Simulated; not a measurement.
# Structural relaxation of random alloy of the polar orthorhombic (Pca2_1) HfO2 with Si on Hf sites line, x = 0.1562 (96 atoms)

How does random alloy of the polar orthorhombic (Pca2_1) HfO2 with Si on Hf sites line, x = 0.1562 (96 atoms) relax, and what do bonds, charges and levels look like afterwards?

Calculated with an electronic-structure code; Kohn-Sham DFT, PBE, PAW (set soft_2), plane waves.

## (1) Starting point

The cell holds 96 atoms: 27 Hf, 5 Si and 64 O. Its edges and angles: a = 10.425 Å, b = 9.990 Å, c = 10.049 Å, α = 90.0°, β = 90.0°, γ = 90.0°. It derives from HfO2 (polar orthorhombic (Pca2_1) HfO2 with Si on Hf sites) and SiO2, repeated 2×2×2. Polar orthorhombic (Pca2_1) HfO2 with Si on Hf sites: 96 atoms, 5 of 32 Hf sites given to Si at random, cell and internal coordinates interpolated linearly between the end members (Vegard's rule); not relaxed, displaced by a Gaussian of 0.02 Å. Lattice constants are starting values near those of PBE.

Limits known from the start: The host structure and its lattice constant were typed by rule, without a check against the phase diagram. No spin–orbit coupling is included, so levels derived from the heavy atoms are approximate.

## (2) Single point at the start

The forces at the start show how far the geometry lies from a minimum of this functional.

input.yaml

```yaml
crystal:
  lattice:
    - [10.4249, 0.0, 0.0]
    - [0.0, 9.98971, 0.0]
    - [0.0, 0.0, 10.04905]
  atoms:
    - { symbol: Hf, position: [0.01862, 0.13128, 0.12895] }
    - { symbol: Si, position: [0.48244, 0.36923, 0.37542] }
    - { symbol: Hf, position: [0.26885, 0.36598, 0.13063] }
    - { symbol: Hf, position: [0.23402, 0.13543, 0.3759] }
    - { symbol: O, position: [0.17938, 0.03023, 0.05526] }
    - { symbol: O, position: [0.31789, 0.46865, 0.30125] }
    - { symbol: O, position: [0.43008, 0.47017, 0.05081] }
    - { symbol: O, position: [0.0722, 0.03281, 0.304] }
    - { symbol: O, position: [0.36523, 0.23063, 0.00426] }
    - { symbol: O, position: [0.1347, 0.26746, 0.25556] }
    - { symbol: O, position: [0.11217, 0.26721, 0.00313] }
    - { symbol: O, position: [0.38488, 0.23066, 0.25447] }
    - { symbol: Si, position: [0.01336, 0.13297, 0.6333] }
    - { symbol: Hf, position: [0.48592, 0.36712, 0.87823] }
    - { symbol: Hf, position: [0.26407, 0.37089, 0.6301] }
    - { symbol: Hf, position: [0.23328, 0.13288, 0.88418] }
    - { symbol: O, position: [0.18023, 0.03224, 0.5536] }
    - { symbol: O, position: [0.31932, 0.46671, 0.8023] }
    - { symbol: O, position: [0.4296, 0.47017, 0.55467] }
    - { symbol: O, position: [0.07179, 0.03157, 0.80476] }
    - { symbol: O, position: [0.36205, 0.23451, 0.50552] }
    - { symbol: O, position: [0.13593, 0.26898, 0.75435] }
    - { symbol: O, position: [0.11567, 0.27104, 0.50885] }
    - { symbol: O, position: [0.38382, 0.22911, 0.7535] }
    - { symbol: Hf, position: [0.01581, 0.63425, 0.13063] }
    - { symbol: Hf, position: [0.48062, 0.86689, 0.38165] }
    - { symbol: Hf, position: [0.26594, 0.86903, 0.12956] }
    - { symbol: Hf, position: [0.23411, 0.63287, 0.38082] }
    - { symbol: O, position: [0.18038, 0.53124, 0.05167] }
    - { symbol: O, position: [0.32072, 0.96924, 0.30525] }
    - { symbol: O, position: [0.4323, 0.96937, 0.05225] }
    - { symbol: O, position: [0.06877, 0.53185, 0.30315] }
    - { symbol: O, position: [0.36284, 0.73209, 0.00327] }
    - { symbol: O, position: [0.13784, 0.7671, 0.25694] }
    - { symbol: O, position: [0.11427, 0.76919, 0.00232] }
    - { symbol: O, position: [0.38682, 0.73348, 0.2526] }
    - { symbol: Hf, position: [0.01499, 0.63257, 0.62727] }
    - { symbol: Hf, position: [0.4851, 0.86919, 0.87829] }
    - { symbol: Hf, position: [0.26617, 0.86487, 0.62992] }
    - { symbol: Si, position: [0.2314, 0.63475, 0.88081] }
    - { symbol: O, position: [0.17995, 0.52945, 0.55554] }
    - { symbol: O, position: [0.32377, 0.96528, 0.80546] }
    - { symbol: O, position: [0.43312, 0.96968, 0.55061] }
    - { symbol: O, position: [0.07166, 0.53064, 0.8018] }
    - { symbol: O, position: [0.36114, 0.7331, 0.50608] }
    - { symbol: O, position: [0.1353, 0.76904, 0.75222] }
    - { symbol: O, position: [0.11504, 0.76809, 0.50413] }
    - { symbol: O, position: [0.3863, 0.73374, 0.75599] }
    - { symbol: Hf, position: [0.51652, 0.13278, 0.13015] }
    - { symbol: Hf, position: [0.98569, 0.36797, 0.38136] }
    - { symbol: Hf, position: [0.76491, 0.36263, 0.13207] }
    - { symbol: Hf, position: [0.7387, 0.13338, 0.3798] }
    - { symbol: O, position: [0.67974, 0.03076, 0.05303] }
    - { symbol: O, position: [0.81785, 0.46796, 0.30102] }
    - { symbol: O, position: [0.93048, 0.46841, 0.05399] }
    - { symbol: O, position: [0.56966, 0.03297, 0.30342] }
    - { symbol: O, position: [0.8677, 0.2282, 0.00321] }
    - { symbol: O, position: [0.63823, 0.27306, 0.25401] }
    - { symbol: O, position: [0.61358, 0.26755, 0.00715] }
    - { symbol: O, position: [0.88595, 0.23336, 0.25386] }
    - { symbol: Hf, position: [0.51306, 0.13313, 0.631] }
    - { symbol: Hf, position: [0.98698, 0.36728, 0.87877] }
    - { symbol: Hf, position: [0.76658, 0.36798, 0.63056] }
    - { symbol: Hf, position: [0.73436, 0.13482, 0.88074] }
    - { symbol: O, position: [0.68365, 0.03322, 0.55431] }
    - { symbol: O, position: [0.81688, 0.47021, 0.80384] }
    - { symbol: O, position: [0.93156, 0.47109, 0.5522] }
    - { symbol: O, position: [0.57158, 0.02987, 0.80689] }
    - { symbol: O, position: [0.86094, 0.22847, 0.50121] }
    - { symbol: O, position: [0.63479, 0.26576, 0.75839] }
    - { symbol: O, position: [0.61287, 0.26531, 0.50672] }
    - { symbol: O, position: [0.88537, 0.22952, 0.75624] }
    - { symbol: Hf, position: [0.5167, 0.63163, 0.1328] }
    - { symbol: Hf, position: [0.98475, 0.87074, 0.381] }
    - { symbol: Hf, position: [0.76849, 0.86772, 0.12757] }
    - { symbol: Hf, position: [0.7392, 0.63141, 0.3796] }
    - { symbol: O, position: [0.67866, 0.53059, 0.05348] }
    - { symbol: O, position: [0.82039, 0.97032, 0.30657] }
    [... 12 atom lines left out ...]
    - { symbol: O, position: [0.9316, 0.97209, 0.55451] }
    - { symbol: O, position: [0.5717, 0.52924, 0.80127] }
    - { symbol: O, position: [0.86074, 0.73447, 0.50399] }
    - { symbol: O, position: [0.63919, 0.76643, 0.75363] }
    - { symbol: O, position: [0.61368, 0.76984, 0.50462] }
    - { symbol: O, position: [0.88691, 0.73203, 0.75485] }
kpoints:
  mp_grid: { grid: [2, 2, 2] }
hamiltonian:
  xc: pbe
scf:
  occupations: { method: fermi_dirac, width: 0.025 }
output:
  forces: true
```

The run is started by

```sh
$ dft run input.yaml --threads 6 --pin off --max-ram 76800MiB --backend cuda --events-out ev --progress --plain --runs-dir out
```

Numbers of over 12 decimals in the logs are rounded to 6 here.

Output:

```text
Engine: dft, x86_64-unknown-linux-gnu
Pseudopotentials: kind: paw
Pseudopotential: Hf, paw, valence charge 26, recommended cutoff 420 eV (normal), Hf.paw
Pseudopotential: Si, paw, valence charge 4, recommended cutoff 420 eV (normal), Si.paw
Pseudopotential: O, paw, valence charge 6, recommended cutoff 420 eV (normal), O.paw
Functional definition: PBE
  parameter kappa = 0.804
  parameter beta = 0.066725
  exchange = pbe_x(kappa = kappa, mu = beta*pi^2/3)
  correlation = pbe_c(beta = beta)
concurrent solve slots: 4 of 6 are kept, ahead of what memory takes: no pass of the eigensolver takes more rounds on 4
device memory: the entry about to start is reckoned to put 17.3 GiB on a device that reports 56.9 GiB free
GPU FFT provider: cuFFT
GPU libraries: cuBLAS 13.8.2, cuFFT 12.4.0, cuSOLVER 12.3.4
Crystal: 96 atoms, lattice volume = 1046.525 Å³
Basis set: ecut = 420 eV, 20467 PW (Γ), exchange–correlation on 144×144×144 points (8 copies of the dense FFT grid, shifted against one another)
Bands: 649, of which v1, the nominal top of the filled ones, is band 553 counted from 1 (552 counted from 0)
Symmetry: 1 space group operations
Space group: P1 (ITA 1), of the structure as read, at distance tolerance 1.0e-4 Å
k-points: 8
Non-local potential: Hf, projectors of the file, l = 0: 3, l = 1: 2, l = 2: 2, l = 3: 3
Non-local potential: Si, projectors of the file, l = 0: 2, l = 1: 2, l = 2: 2
Non-local potential: O, projectors of the file, l = 0: 2, l = 1: 2, l = 2: 1
PAW form: soft (Blöchl's): semilocal exchange-correlation on the pseudo side does not see the compensation charge
PAW one-centre angular grid: Hf, 590 points (default); XC on 64 Gauss nodes
PAW one-centre angular grid: Si, 110 points (default); XC on 64 Gauss nodes
PAW one-centre angular grid: O, 110 points (default); XC on 64 Gauss nodes
Initial density: superposition of atomic densities (neutral atoms: chi_scale 0, normalization atom), corrected by the library's trained network
Initial wavefunctions: pseudopotential atomic-orbital guess
GPU buffer pool allocated for 373248 grid points (all kernels)
GPU transforms: local potential and band sums: pruned to the plane-wave sphere, on 72×72×72
Functional: x = pbe(κ = 0.804, μ = 0.219515), c = pbe(β = 0.066725)
SCF iter   1: F=—  HF=-464109.194230 eV  |F-HF|=—  |Δ(HF+E_count)|=         —  Δρ=5.10e-3  dr2=4.33e-1  ethr=1.77e-3  ⟨swp⟩=6.0  Hψ=15796  notcnv=0  defer=654
preconditioner: auto → Resta (q_TF=auto, 2.754 Å⁻¹)  ε∞=5.6  [insulator: Δε(μ)=2.395 eV  Ē_g=17.270 eV  σ=0.025 eV  W_gap=1.00  n_scr=372 (ndim 8)  ℏωp=37.2 eV  f_vac=0.035  D(μ)=0.00/eV (n_scr^D=0)  ε∞_Penn≈5.6]
SCF iter   2: F=—  HF=-464109.127607 eV  |F-HF|=—  |Δ(HF+E_count)|=   6.66e-2  Δρ=2.58e-3  dr2=8.99e-2  ethr=3.91e-5  ⟨swp⟩=2.0  Hψ=7552  notcnv=0  defer=728
SCF iter   3: F=—  HF=-464109.119543 eV  |F-HF|=—  |Δ(HF+E_count)|=   8.06e-3  Δρ=1.09e-3  dr2=2.08e-2  ethr=8.13e-6  ⟨swp⟩=2.0  Hψ=7560  notcnv=0  defer=664
automatic band count: iteration 3 solves 641 bands in place of 649: the levels show a gap, and the empty bands left out lie too high to hold charge; the band table lists the bands solved (type scf.n_extra_bands for more)
SCF iter   4: F=—  HF=-464109.120589 eV  |F-HF|=—  |Δ(HF+E_count)|=   1.05e-3  Δρ=3.45e-4  dr2=1.38e-3  ethr=1.88e-6  ⟨swp⟩=2.0  Hψ=7649  notcnv=0  defer=664
SCF iter   5: F=—  HF=-464109.110355 eV  |F-HF|=—  |Δ(HF+E_count)|=   1.02e-2  Δρ=2.63e-4  dr2=6.15e-4  ethr=1.24e-7  ⟨swp⟩=2.0  Hψ=8712  notcnv=0  defer=664
SCF iter   6: F=—  HF=-464109.110245 eV  |F-HF|=—  |Δ(HF+E_count)|=   1.10e-4  Δρ=5.56e-5  dr2=2.74e-5  ethr=5.56e-8  ⟨swp⟩=2.0  Hψ=8013  notcnv=0  defer=664
SCF iter   7: F=—  HF=-464109.117959 eV  |F-HF|=—  |Δ(HF+E_count)|=   7.71e-3  Δρ=3.18e-5  dr2=8.93e-6  ethr=2.48e-9  ⟨swp⟩=2.1  Hψ=8889  notcnv=0  defer=664
SCF iter   8: F=—  HF=-464109.117959 eV  |F-HF|=—  |Δ(HF+E_count)|=   1.77e-7  Δρ=1.07e-5  dr2=1.11e-6  ethr=8.08e-10  ⟨swp⟩=2.0  Hψ=8838  notcnv=0  defer=664
SCF iter   9: F=—  HF=-464109.117959 eV  |F-HF|=—  |Δ(HF+E_count)|=   3.89e-7  Δρ=4.22e-6  dr2=1.92e-7  ethr=1.00e-10  ⟨swp⟩=2.0  Hψ=8299  notcnv=0  defer=664
SCF iter  10: F=-464109.117959 eV  HF=-464109.117959 eV  |F-HF|=5.25e-8  |Δ(HF+E_count)|=   3.74e-8  Δρ=2.95e-6  dr2=7.56e-8  ethr=9.04e-12  ⟨swp⟩=4.2  Hψ=17861  notcnv=0
SCF 1 converged in 10 iterations: F = -464109.117959 eV  dr2 = 7.56e-8
  greatest PAW one-centre occupation: 0.999 electrons in one spin orbital (limit 2), on the Hf atom at site 87 (counted from 0), in its partial waves of l = 0
SCF converged after 10 iterations
Free energy (F): -464109.117959 eV
Harris-Foulkes:  -464109.117959 eV  (|F-HF|=5.25e-8)
Internal energy: -464109.117959 eV  (E = F + TS)
E sigma→0 (E₀):  -464109.117959 eV
Fermi energy:    15.119002 eV
--- Per-component energies (eV) ---
  E_band       = 383.282290
  E_kinetic    = 22845.260597
  E_local      = -178259.276233  (includes V_loc(G=0)·N_el)
  E_nonlocal   = -30376.587921
  E_hartree    = 81746.433560
  E_xc         = -13111.710823
  E_vxc        = -13467.390460  (∫ρ·V_xc dr)
  E_paw        = -199727.319205  (= ΣΔE_a)
  E_vpaw       = 36148.258781  (= ΣTr[D̂ρ^β])
  E_aug_tail   = 0.158391  (compensation charges beyond the density's cutoff)
  E_ewald      = -147226.076326
  E_smearing   = -0.000000  (= −TS)
  E_closure    = 0.000000  (closes the sum)
  Σ components = -464109.117959   (vs F -464109.117959, Δ=0.00e0)
--- Forces (eV/Å), atoms counted from 1 ---
  atom   1  Hf    -1.06651711     0.64511907     0.03423977
  atom   2  Si    -0.00159666     1.17997686     0.90773148
  atom   3  Hf    -0.08068576     0.74475289    -1.09934815
  atom   4  Hf     0.20788910    -0.16589053     1.44290633
  atom   5  O     -0.05454224     0.40764864    -0.03440021
  atom   6  O      1.74453539    -1.13428526     0.94876424
  atom   7  O     -0.10880680    -0.50736897     0.31541046
  atom   8  O     -0.36449531    -0.22727078    -0.19343777
  atom   9  O     -0.08823537    -0.00792225     0.41311134
  atom  10  O      0.00665694     0.41840016    -0.32987289
  atom  11  O      0.70171952    -0.12304387     0.52836059
  atom  12  O      1.08146804     1.51420742     1.20860903
  atom  13  Si     0.93735096    -1.11639680     0.70406206
  atom  14  Hf    -0.35981439     0.21304882     0.00779920
[...]
atom  95  O     -0.52131741    -1.00289677     1.86880391
  atom  96  O     -0.78977154     0.67569582    -0.74260899
  max |Σ_I F_I| component: 1.45e-4 eV/Å
```

Elapsed: 6.4 s, on 1 × NVIDIA H100 80GB HBM3 with 6 threads of AMD EPYC 7R13 (Zen 3), shared host; peak memory 1.4 GiB.

In the SCF lines HF is the Harris–Foulkes energy and dr2 the Hartree energy of the density residual, in eV; the loop may stop once dr2 is under the threshold and the program's other checks hold. Hψ counts applications of the Hamiltonian.

That memory is the host's; the program planned up to 17.3 GiB on the GPU.

Read from the output:

```yaml
free_energy: -464109.1180 eV
free_energy_per_atom: -4834.4700 eV/atom
scf_cycles: 10
r_m_s_force_component: 0.8904 eV/Å
longest_force: 3.359 eV/Å
fermi_energy: 15.12 eV
```

The r.m.s. force component of 0.89 eV/Å sets the starting point.

Length of the force by element:

```csv
element,coordination,atoms,mean length of the force (eV/Å),spread,least,most
Hf,all,27,1.06,0.479,0.213,1.91
O,all,64,1.39,0.929,0.204,3.36
Si,all,5,1.58,0.138,1.37,1.77
```

(Continued in part 2 of 4.)

[Logs are printed without paths, hosts, clocks, repeated set-up lines and the standing remarks that a program may print on its own settings, such as how far it seeks lower states.]

[Hosts, paths, dates, database ids (printed as entryN), source tags and the programs' standing remarks are cut or masked in the printed files.]
